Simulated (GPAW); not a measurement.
Records of electronic-structure calculations.

### Ballistic transport through ethene-1,2-dithiol between two Al chains, cheap and dear

The cell holds 18 atoms: 12 Al, 2 S, 2 H and 2 C. Cell: a = 9.504 Å, b = 9.000 Å, c = 34.390 Å, α = 90.0°, β = 90.0°, γ = 90.0°. Regions: left lead, 6 atoms (6 Al); channel, 6 atoms (2 S, 2 H and 2 C); right lead, 6 atoms (6 Al). Vacuum lies along a and b. The structure is stacked along c, and the current runs across the ab planes.

```
method                                             : GPAW LCAO, PAW setups; Landauer transmission from Green's functions with principal layers (ASE), zero bias (and 1 further level or step)
program                                            : GPAW 26.7.0
settings of one run                                : DZP basis, PBE, grid spacing 0.2 Å, smearing width 0.1 eV, energies (-2, 2, 0.05) eV, broadening 0.0001 eV, 1×1×3 SCF mesh, 12 k-points along the leads, period 9.6 Å, temperature 77 K, bias (0.1, 0.2, 0.5, 1, 1.5, 2) V
cost                                               : 6 runs, 5 min in all on 1 thread of Intel Xeon Platinum 8559C (Emerald Rapids), shared host (the runs of this entry)
notes                                              : The geometry was built from estimated bond lengths and not relaxed, so the numbers describe this model structure. Semilocal functionals put molecular levels too near the Fermi level, so such conductances usually come out too high, and chain electrodes have a sharper density of states than real ones. The currents use the zero-bias T(E) throughout, which holds only while the bias is small against the distance to the nearest feature.
conductance                                        : 0.423 G₀
transmission at the Fermi level, mean of the spins : 0.424
thermopower                                        : about 0 (under 1.5 μV/K)
open channels of the lead there                    : 2
```

In the dzp basis the junction conducts 0.423 G₀ at 77 K, with T = 0.424 a spin at the Fermi level; the sz basis reaches that conductance within 10 %. The scatterer reflects about 79 % of the incoming channels at the Fermi level.

[Logs are printed without paths, hosts, clocks, repeated set-up lines and the standing remarks that a program may print on its own settings, such as how far it seeks lower states.]

[Hosts, paths, dates, database ids (printed as entryN), source tags and the programs' standing remarks are cut or masked in the printed files.]
